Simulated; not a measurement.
# How the conductance of TaC/ZnO/TaC changes with thickness, part 4 of 7

How fast does the current through TaC/ZnO/TaC fall with each added layer? Both electrodes are TaC rock salt(111); the barrier is ZnO wurtzite(0001) (whole bilayers). In the first transport cell, after relaxation, the nearest pair of electrode and barrier is C–O at 1.50 Å, along the normal, at the lower face and C–Zn at 2.05 Å, along the normal, at the upper one. All share a net of side 3.29 Å, which strains the lower electrode by +3.9 % and the barrier by +0.0 %, against typed lattice constants near PBE's. The first steps treat the bulk electrodes alone.

PBE DFT, plane waves, PAW files (the session's first sound run).

So far, transmission at the Fermi level (a spin, zone mean): step 4 (the open system: T(E)) 0.0208. Also channels of the lower lead: step 4 1.42.

## 5. Conductance, atomic planes in the barrier 4, gap between the electrodes 6.94 Å

Level of this step: PBE DFT, plane waves, PAW files; ballistic transmission by layer matching between semi-infinite leads.

System of this step: TaC/ZnO/TaC. The cell holds 34 atoms: 16 C, 14 Ta, 2 O and 2 Zn. Its edges and angles: a = 3.290 Å, b = 3.290 Å, c = 55.701 Å, α = 90.0°, β = 90.0°, γ = 120.0°. Regions: left electrode, 15 atoms (8 C and 7 Ta); barrier, 4 atoms (2 O and 2 Zn); right electrode, 15 atoms (8 C and 7 Ta). Vacuum lies along c.

The conductance needs T(E) within ten thermal energies of the Fermi level, on steps under 1.5 kT, and a finer mesh (30×30), since the current can rest on few wavevectors.

File input.yaml:

```yaml
crystal:
  lattice:
    - [3.29, 0.0, 0.0]
    - [-1.645, 2.8492235785, 0.0]
    - [0.0, 0.0, 55.7008493631]
  atoms:
    - { symbol: C, position: [0.66666667, 0.33333333, 0.1256713332] }
    - { symbol: Ta, position: [0.0, 0.0, 0.1482373159] }
    - { symbol: C, position: [0.33333333, 0.66666667, 0.1708032986] }
    - { symbol: Ta, position: [0.66666667, 0.33333333, 0.1933692813] }
    - { symbol: C, position: [0.0, 0.0, 0.215935264] }
    - { symbol: Ta, position: [0.33333333, 0.66666667, 0.2385012467] }
    - { symbol: C, position: [0.66666667, 0.33333333, 0.2610672293] }
    - { symbol: Ta, position: [0.0, 0.0, 0.283633212] }
    - { symbol: C, position: [0.33333333, 0.66666667, 0.3061991947] }
    - { symbol: Ta, position: [0.66666667, 0.33333333, 0.3287651774] }
    - { symbol: C, position: [0.0, 0.0, 0.3513311601] }
    - { symbol: Ta, position: [0.33333333, 0.66666667, 0.3738971428] }
    - { symbol: C, position: [0.66666667, 0.33333333, 0.3964631255] }
    - { symbol: Ta, position: [0.0, 0.0, 0.4190291082] }
    - { symbol: C, position: [0.33333333, 0.66666667, 0.4399665229] }
    - { symbol: O, position: [0.33333333, 0.66666667, 0.4669837977] }
    - { symbol: Zn, position: [0.66666667, 0.33333333, 0.4793185272] }
    - { symbol: O, position: [0.66666667, 0.33333333, 0.5144950552] }
    - { symbol: Zn, position: [0.33333333, 0.66666667, 0.5277147703] }
    - { symbol: C, position: [0.33333333, 0.66666667, 0.5645762719] }
    - { symbol: Ta, position: [0.66666667, 0.33333333, 0.5809708918] }
    - { symbol: C, position: [0.0, 0.0, 0.6035368745] }
    - { symbol: Ta, position: [0.33333333, 0.66666667, 0.6261028572] }
    - { symbol: C, position: [0.66666667, 0.33333333, 0.6486688399] }
    - { symbol: Ta, position: [0.0, 0.0, 0.6712348226] }
    - { symbol: C, position: [0.33333333, 0.66666667, 0.6938008053] }
    - { symbol: Ta, position: [0.66666667, 0.33333333, 0.716366788] }
    - { symbol: C, position: [0.0, 0.0, 0.7389327707] }
    - { symbol: Ta, position: [0.33333333, 0.66666667, 0.7614987533] }
    - { symbol: C, position: [0.66666667, 0.33333333, 0.784064736] }
    - { symbol: Ta, position: [0.0, 0.0, 0.8066307187] }
    - { symbol: C, position: [0.33333333, 0.66666667, 0.8291967014] }
    - { symbol: Ta, position: [0.66666667, 0.33333333, 0.8517626841] }
    - { symbol: C, position: [0.0, 0.0, 0.8743286668] }
kpoints:
  mp_grid: { grid: [12, 12, 1] }
scf:
  occupations: { method: fermi_dirac, width: 0.1 }
  max_iter: 150
hamiltonian:
  xc: pbe
output:
  transmission:
    kmesh: [30, 30]
    e_range: [-0.26, 0.27]
    de: 0.0375
    leads: [[6, 8], [26, 28]]
```

Started as:

```console
$ dft run input.yaml --threads 4 --pin off --max-ram 12288MiB --backend cpu --events-out ev --progress --plain --runs-dir out
```

Numbers of over 12 decimals in the logs are rounded to 6 here.

Log:

```text
[...]
Crystal: 34 atoms, lattice volume = 522.137 Å³
Basis set: ecut = 420 eV, 10399 PW (Γ)
Bands: 175, of which v1, the nominal top of the filled ones, is band 141 counted from 1 (140 counted from 0)
Symmetry: 6 space group operations
[...]
k-points: 19 of 144 (time reversal used)
[...]
SCF iter   1: F=—  HF=-150844.562189 eV  |F-HF|=—  |Δ(HF+E_count)|=         —  Δρ=8.95e-3  dr2=5.46e1  ethr=1.77e-3  ⟨swp⟩=7.6  Hψ=15592  notcnv=0  defer=25
[...]
SCF iter   9: F=-150844.238344 eV  HF=-150844.238344 eV  |F-HF|=1.31e-9  |Δ(HF+E_count)|=   6.26e-8  Δρ=1.80e-6  dr2=2.41e-8  ethr=3.55e-11  ⟨swp⟩=16.2  Hψ=12274  notcnv=0
SCF 1 converged in 9 iterations: F = -150844.238344 eV  dr2 = 2.41e-8
[...]
transmission: 422 of 4186 steps passed
transmission: 844 of 4186 steps passed
[...]
transmission: 4186 of 4186 steps passed
SCF converged after 9 iterations
Free energy (F): -150844.238344 eV
[...]
Internal energy: -150843.871879 eV  (E = F + TS)
E sigma→0 (E₀):  -150844.055111 eV
Entropy (-TS):   -0.366465 eV (-10.778 meV/atom)
Fermi energy:    11.047867 eV
[...]
--- Band table (eV; the first three rows and the last of 19) ---
  k-point 0: bands = [... 137 lower, 10.4823, 10.6692, 10.6692, 10.9321, 11.0110, 11.0110, 11.0594, 11.0594, ... 30 higher]
  k-point 1: bands = [... 137 lower, 10.4756, 10.5807, 10.6481, 10.8685, 10.9792, 11.1462, 11.2714, 11.2978, ... 30 higher]
  k-point 2: bands = [... 137 lower, 10.2796, 10.5243, 10.6346, 10.6455, 10.7624, 11.0752, 11.2863, 11.3347, ... 30 higher]
  k-point 18: bands = [... 137 lower, 11.4576, 11.5147, 11.5219, 11.5227, 11.5231, 11.5304, 11.8951, 12.0604, ... 30 higher]
--- Transmission ---
  basis      : 85 plane waves across, 46 finite elements along
  points     : 91, standing for a mesh of 30 x 30
  filling    : by the input's occupations and mesh, since the crystals that have channels conduct as metals do. If one of these is a semiconductor, that mesh has misplaced its level
[...]
filled         : 1.9 meV over the level at which it is neutral
    channels       : 1.373333e0 a spin
    conductance    : 1.1326e15 S/m² at 300 K; may be off by some 0.0 % by where its bands' edges are placed, 3.5 % from the k-mesh, 0.0 % from the distance to neutral
    slowest decay  : 0.1665 /Å at (0.3333, 0.3333)
[...]
filled         : 8.8 meV under the level at which it is neutral
    channels       : 1.373333e0 a spin
[...]
slowest decay  : 0.1711 /Å at (0.3333, 0.3333)
  junction   : crystal 0 to crystal 1, 15.70 to 39.80 Å
    transmission   : 1.991694e-2 a spin
    conductance    : 1.5989e13 S/m² at 300 K (1.4102e13 on every other point, 1.5941e13 on every other energy)
    error estimate : 0.3 % from the energy spacing and 0.5 % from band edges of the leads and from resonances (wavevectors taken as independent; lower de), 12.6 % from the k-mesh, 45.8 % from the steps of its leads' Hamiltonians or their offsets (lay more layers), 2.1 % from the distance to neutral
    resistance     : 6.1660e-2 Ω µm² beyond half of each lead's own
```

Run time: 3.5 min. Hardware: 4 threads of Arm Neoverse V1, shared host; peak memory 2.7 GiB.

Numbers from this step:

| Item | Value |
| --- | --- |
| free energy | -150844.2383 eV |
| Fermi energy | 11.05 eV |
| transmission at the Fermi level (a spin, zone mean) | 0.01992 |
| channels of the lower lead | 1.373 |
| channels of the upper lead | 1.373 |
| potential step in the lower lead | 97.3 meV |
| ballistic conductance of the lower lead | 1.13e15 S/m² |
| potential step in the upper lead | 28.6 meV |
| ballistic conductance of the upper lead | 1.13e15 S/m² |
| junction conductance | 1.60e13 S/m² |
| error estimates by source, in the log's order | 0.3, 0.5, 12.6, 45.8, 2.1 % |
| resistance-area product beyond the leads | 0.06166 Ω um² |

One spin. The transmission, zone mean by energy, zero at the Fermi level:

```
energy (eV)  transmission, zone mean
     -0.260                  0.00861
     -0.223                  0.00881
     -0.185                  0.00963
     -0.147                   0.0112
     -0.110                   0.0127
     -0.072                   0.0151
     -0.035                   0.0178
      0.003                   0.0199
      0.040                   0.0211
      0.077                   0.0221
      0.115                   0.0241
      0.152                   0.0268
      0.190                   0.0313
      0.228                   0.0355
      0.265                   0.0384
```

One spin. Open channels, zone mean against energy, zero at the Fermi level:

```
energy (eV)  lower lead  upper lead
     -0.260        1.25        1.25
     -0.223        1.27        1.25
     -0.185        1.30        1.29
     -0.147        1.33        1.31
     -0.110        1.36        1.35
     -0.072        1.34        1.35
     -0.035        1.35        1.35
      0.003        1.37        1.37
      0.040        1.39        1.37
      0.077         1.4        1.39
      0.115        1.41        1.41
      0.152        1.41        1.41
      0.190        1.45        1.45
      0.228        1.47        1.45
      0.265        1.48        1.45
```

Transmission over k1 and k2. At 0.0025 eV from the Fermi level.

Values, 12 rows by 16 columns, each cell a mean:
```
0.004 0.004 0.006 0.008 0.005 0.007 0.008 0.004 0.003 0.006 0.007 0.005 0.002 0.003 0.006 0.007
0.007 0.005 0.004 0.007 0.009 0.007 0.009 0.005 0.003 0.006 0.008 0.005 0.001 0.000 0.002 0.005
0.005 0.008 0.008 0.007 0.010 0.010 0.008 0.009 0.007 0.009 0.009 0.005 0.002 0.001 0.001 0.002
0.006 0.006 0.007 0.012 0.006 0.015 0.014 0.017 0.015 0.008 0.010 0.006 0.006 0.006 0.005 0.005
0.007 0.008 0.009 0.011 0.002 0.029 0.132 0.166 0.129 0.020 0.005 0.010 0.010 0.008 0.007 0.007
0.004 0.003 0.004 0.007 0.007 0.035 0.161 0.333 0.397 0.165 0.051 0.012 0.007 0.004 0.004 0.004
0.005 0.005 0.005 0.006 0.010 0.008 0.043 0.170 0.318 0.231 0.084 0.010 0.008 0.008 0.005 0.005
0.007 0.007 0.008 0.008 0.009 0.010 0.006 0.026 0.095 0.082 0.064 0.010 0.006 0.011 0.008 0.008
0.004 0.003 0.003 0.003 0.004 0.007 0.010 0.009 0.009 0.004 0.003 0.008 0.010 0.010 0.007 0.005
0.005 0.001 0.000 0.001 0.003 0.007 0.008 0.005 0.006 0.010 0.011 0.011 0.008 0.005 0.007 0.008
0.007 0.006 0.002 0.001 0.003 0.006 0.007 0.004 0.003 0.007 0.009 0.007 0.009 0.006 0.003 0.005
0.005 0.007 0.006 0.003 0.003 0.007 0.007 0.005 0.003 0.006 0.008 0.005 0.005 0.007 0.006 0.004
```
Columns: k1 (b1) from -0.5 to 0.467; rows upwards: k2 (b2) from -0.5 to 0.467.

G = 1.6e13 S/m² (1/G = 0.0625 Ω µm²). The largest error estimate is 46 %, from the leads' potential steps. In the worse lead the potential repeats within 97 meV, which the program flags as too much for a lead, so G carries that doubt. By hand, Landauer's formula with T at one energy: G = (e²/h) ΣT / A = 3.874e-5 S × 0.0398 / 9.374 Å² = 1.6e13 S/m², with T summed over both spins. The printed value averages T over the Fermi window and is 0.97 times this.

## 6. Conductance on a fine mesh, 38 atoms

System of this step: TaC/ZnO/TaC. The cell holds 38 atoms: 16 C, 14 Ta, 4 O and 4 Zn. Its edges and angles: a = 3.290 Å, b = 3.290 Å, c = 61.035 Å, α = 90.0°, β = 90.0°, γ = 120.0°. Regions: left electrode, 15 atoms (8 C and 7 Ta); barrier, 8 atoms (4 O and 4 Zn); right electrode, 15 atoms (8 C and 7 Ta). Vacuum lies along c.

Barrier layers are added or taken out in the middle, and the relaxed faces stay.

File input.yaml:

```yaml
crystal:
  lattice:
    - [3.29, 0.0, 0.0]
    - [-1.645, 2.8492235785, 0.0]
    - [0.0, 0.0, 61.0348761878]
  atoms:
    - { symbol: C, position: [0.66666667, 0.33333333, 0.1146885263] }
    - { symbol: Ta, position: [0.0, 0.0, 0.1352823978] }
    - { symbol: C, position: [0.33333333, 0.66666667, 0.1558762694] }
    - { symbol: Ta, position: [0.66666667, 0.33333333, 0.176470141] }
    - { symbol: C, position: [0.0, 0.0, 0.1970640126] }
    - { symbol: Ta, position: [0.33333333, 0.66666667, 0.2176578842] }
    - { symbol: C, position: [0.66666667, 0.33333333, 0.2382517558] }
    - { symbol: Ta, position: [0.0, 0.0, 0.2588456274] }
    - { symbol: C, position: [0.33333333, 0.66666667, 0.279439499] }
    - { symbol: Ta, position: [0.66666667, 0.33333333, 0.3000333705] }
    - { symbol: C, position: [0.0, 0.0, 0.3206272421] }
    - { symbol: Ta, position: [0.33333333, 0.66666667, 0.3412211137] }
    - { symbol: C, position: [0.66666667, 0.33333333, 0.3618149853] }
    - { symbol: Ta, position: [0.0, 0.0, 0.3824088569] }
    - { symbol: C, position: [0.33333333, 0.66666667, 0.4015164861] }
    - { symbol: O, position: [0.33333333, 0.66666667, 0.4261726376] }
    - { symbol: Zn, position: [0.66666667, 0.33333333, 0.4374293969] }
    - { symbol: O, position: [0.66666667, 0.33333333, 0.4695317392] }
    - { symbol: Zn, position: [0.33333333, 0.66666667, 0.4811988049] }
    - { symbol: O, position: [0.33333333, 0.66666667, 0.5133228838] }
    - { symbol: Zn, position: [0.66666667, 0.33333333, 0.5247510284] }
    - { symbol: O, position: [0.66666667, 0.33333333, 0.5569248357] }
    - { symbol: Zn, position: [0.33333333, 0.66666667, 0.568989239] }
    - { symbol: C, position: [0.33333333, 0.66666667, 0.6026292998] }
    - { symbol: Ta, position: [0.66666667, 0.33333333, 0.6175911431] }
    - { symbol: C, position: [0.0, 0.0, 0.6381850147] }
    - { symbol: Ta, position: [0.33333333, 0.66666667, 0.6587788863] }
    - { symbol: C, position: [0.66666667, 0.33333333, 0.6793727579] }
    - { symbol: Ta, position: [0.0, 0.0, 0.6999666295] }
    - { symbol: C, position: [0.33333333, 0.66666667, 0.720560501] }
    - { symbol: Ta, position: [0.66666667, 0.33333333, 0.7411543726] }
    - { symbol: C, position: [0.0, 0.0, 0.7617482442] }
    - { symbol: Ta, position: [0.33333333, 0.66666667, 0.7823421158] }
    - { symbol: C, position: [0.66666667, 0.33333333, 0.8029359874] }
    - { symbol: Ta, position: [0.0, 0.0, 0.823529859] }
    - { symbol: C, position: [0.33333333, 0.66666667, 0.8441237306] }
    - { symbol: Ta, position: [0.66666667, 0.33333333, 0.8647176022] }
    - { symbol: C, position: [0.0, 0.0, 0.8853114737] }
kpoints:
  mp_grid: { grid: [12, 12, 1] }
scf:
  occupations: { method: fermi_dirac, width: 0.1 }
  max_iter: 150
hamiltonian:
  xc: pbe
output:
  transmission:
    kmesh: [30, 30]
    e_range: [-0.26, 0.27]
    de: 0.0375
    leads: [[6, 8], [30, 32]]
```

Log:

```text
[...]
Crystal: 38 atoms, lattice volume = 572.138 Å³
Basis set: ecut = 420 eV, 11387 PW (Γ)
Bands: 197, of which v1, the nominal top of the filled ones, is band 159 counted from 1 (158 counted from 0)
Symmetry: 6 space group operations
[...]
k-points: 19 of 144 (time reversal used)
[...]
SCF iter   1: F=—  HF=-158618.095552 eV  |F-HF|=—  |Δ(HF+E_count)|=         —  Δρ=7.75e-3  dr2=3.47e1  ethr=1.77e-3  ⟨swp⟩=7.5  Hψ=17861  notcnv=0  defer=48
[...]
SCF iter   9: F=-158617.867389 eV  HF=-158617.867389 eV  |F-HF|=1.54e-8  |Δ(HF+E_count)|=   6.67e-8  Δρ=2.35e-6  dr2=6.24e-8  ethr=3.14e-11  ⟨swp⟩=17.7  Hψ=15745  notcnv=0
SCF 1 converged in 9 iterations: F = -158617.867389 eV  dr2 = 6.24e-8
[...]
transmission: 476 of 4732 steps passed
transmission: 948 of 4732 steps passed
[...]
transmission: 4732 of 4732 steps passed
SCF converged after 9 iterations
Free energy (F): -158617.867389 eV
[...]
Internal energy: -158617.497691 eV  (E = F + TS)
E sigma→0 (E₀):  -158617.682540 eV
Entropy (-TS):   -0.369697 eV (-9.729 meV/atom)
Fermi energy:    10.771772 eV
[...]
--- Band table (eV; the first three rows and the last of 19) ---
  k-point 0: bands = [... 155 lower, 10.2190, 10.3881, 10.3881, 10.5264, 10.7439, 10.7439, 10.7794, 10.7794, ... 34 higher]
  k-point 1: bands = [... 155 lower, 10.1668, 10.3108, 10.3680, 10.6060, 10.6688, 10.8547, 10.9205, 11.0278, ... 34 higher]
  k-point 2: bands = [... 155 lower, 9.9838, 10.2755, 10.3611, 10.3681, 10.4699, 10.8211, 10.9782, 11.0595, ... 34 higher]
  k-point 18: bands = [... 155 lower, 11.1808, 11.2414, 11.2455, 11.2471, 11.2488, 11.2570, 11.6166, 11.7912, ... 34 higher]
--- Transmission ---
  basis      : 85 plane waves across, 52 finite elements along
  points     : 91, standing for a mesh of 30 x 30
[...]
filled         : 2.0 meV over the level at which it is neutral
    channels       : 1.373333e0 a spin
[...]
slowest decay  : 0.1665 /Å at (0.3333, 0.3333)
[...]
filled         : 9.2 meV under the level at which it is neutral
    channels       : 1.373333e0 a spin
[...]
slowest decay  : 0.1713 /Å at (0.3333, 0.3333)
  junction   : crystal 0 to crystal 1, 15.70 to 45.14 Å
    transmission   : 1.874662e-2 a spin
[...]
resistance     : 6.6162e-2 Ω µm² beyond half of each lead's own
```

Wall time 4.6 min (4 threads); peak memory 3.2 GiB; 18 min of CPU time.

Numbers from this step:

```yaml
free_energy: -158617.8674 eV
fermi_energy: 10.77 eV
transmission_at_the_fermi_level_a_spin_zone_mean: 0.01875
potential_step_in_the_lower_lead: 97.4 meV
potential_step_in_the_upper_lead: 27.5 meV
junction_conductance: 1.49e13 S/m²
error_estimates_by_source_in_the_log_s_order: 0.5, 2.9, 39.9, 86.9, 2.8 %
resistance_area_product_beyond_the_leads: 0.06616 Ω um²
```

One spin. The transmission, zone mean by energy, zero at the Fermi level:

```
energy (eV)  transmission, zone mean
     -0.260                  0.00175
     -0.223                  0.00249
     -0.185                  0.00458
     -0.147                   0.0101
     -0.110                   0.0105
     -0.072                   0.0128
     -0.035                   0.0161
      0.003                   0.0187
      0.040                   0.0206
      0.077                   0.0208
      0.115                   0.0224
      0.152                   0.0232
      0.190                   0.0250
      0.228                   0.0267
      0.265                   0.0268
```

One spin. Table of open channels, zone mean by energy, zero at the Fermi level:

```
energy (eV)  lower lead  upper lead
     -0.260        1.25        1.25
     -0.223        1.27        1.25
     -0.185        1.30        1.29
     -0.147        1.33        1.31
     -0.110        1.36        1.35
     -0.072        1.34        1.35
     -0.035        1.35        1.35
      0.003        1.37        1.37
      0.040        1.39        1.37
      0.077         1.4        1.39
      0.115        1.41        1.41
      0.152        1.41        1.41
      0.190        1.45        1.43
      0.228        1.47        1.45
      0.265        1.48        1.45
```

Transmission over k1 and k2. At 0.0025 eV from the Fermi level; zeros and values more than six decades under the largest are shown at that floor.

log10 of the mean of each cell. Values, 12 rows by 16 columns:
```
-5.0 -4.7 -4.4 -4.3 -4.6 -4.5 -4.3 -4.5 -4.8 -5.2 -5.3 -5.1 -5.2 -5.1 -5.2 -5.5
-4.5 -4.3 -4.0 -3.9 -4.2 -4.4 -4.1 -3.9 -4.1 -4.3 -4.6 -5.0 -5.4 -5.9 -5.4 -5.0
-4.7 -4.3 -4.0 -3.8 -3.9 -3.9 -3.9 -3.8 -3.8 -4.0 -4.3 -4.7 -5.1 -5.5 -5.5 -5.2
-4.6 -4.5 -4.4 -4.0 -3.9 -3.2 -3.0 -3.0 -3.4 -3.8 -4.2 -4.5 -4.6 -4.7 -5.3 -5.0
-4.6 -4.2 -4.1 -3.9 -3.9 -2.4 -1.0 -0.5 -0.8 -2.2 -3.8 -4.0 -4.1 -4.2 -4.7 -5.4
-5.1 -4.4 -4.0 -3.8 -4.0 -2.4 -0.7 -0.3 -0.3 -0.5 -1.8 -3.6 -3.9 -3.9 -4.4 -5.0
-5.2 -4.9 -4.2 -3.9 -3.9 -3.5 -1.8 -0.5 -0.4 -0.3 -1.3 -3.3 -3.8 -3.9 -4.1 -4.5
-4.8 -5.4 -4.6 -4.3 -4.2 -4.1 -3.9 -2.3 -1.2 -1.2 -1.8 -3.3 -3.9 -4.2 -4.3 -4.4
-4.9 -5.2 -5.2 -4.9 -4.7 -4.4 -4.1 -3.8 -4.0 -4.0 -4.1 -3.9 -3.9 -4.0 -4.4 -4.6
-4.8 -5.3 -5.8 -5.6 -5.0 -4.5 -4.2 -3.9 -3.8 -3.9 -4.1 -4.0 -3.9 -3.8 -4.1 -4.4
-4.9 -5.4 -5.4 -5.6 -5.3 -5.2 -4.8 -4.5 -4.2 -4.1 -4.3 -4.5 -4.2 -4.1 -4.3 -4.6
-5.3 -5.2 -4.8 -4.9 -5.0 -4.8 -5.0 -5.2 -5.0 -4.6 -4.4 -4.7 -4.7 -4.4 -4.6 -5.0
```
Columns: k1 (b1) from -0.5 to 0.467; rows upwards: k2 (b2) from -0.5 to 0.467.

G = 1.5e13 S/m² (1/G = 0.0670 Ω µm²), 0.93 times the step before of this kind, a change inside the error estimates. The largest error estimate is 87 %, from the leads' potential steps. In the worse lead the potential repeats within 97 meV, which the program flags as too much for a lead, so G carries that doubt.

[end of part 4 of 7]

[Logs are printed without paths, hosts, clocks, repeated set-up lines and the standing remarks that a program may print on its own settings, such as how far it seeks lower states.]

[Hosts, paths, dates, database ids (printed as entryN), source tags and the programs' standing remarks are cut or masked in the printed files.]
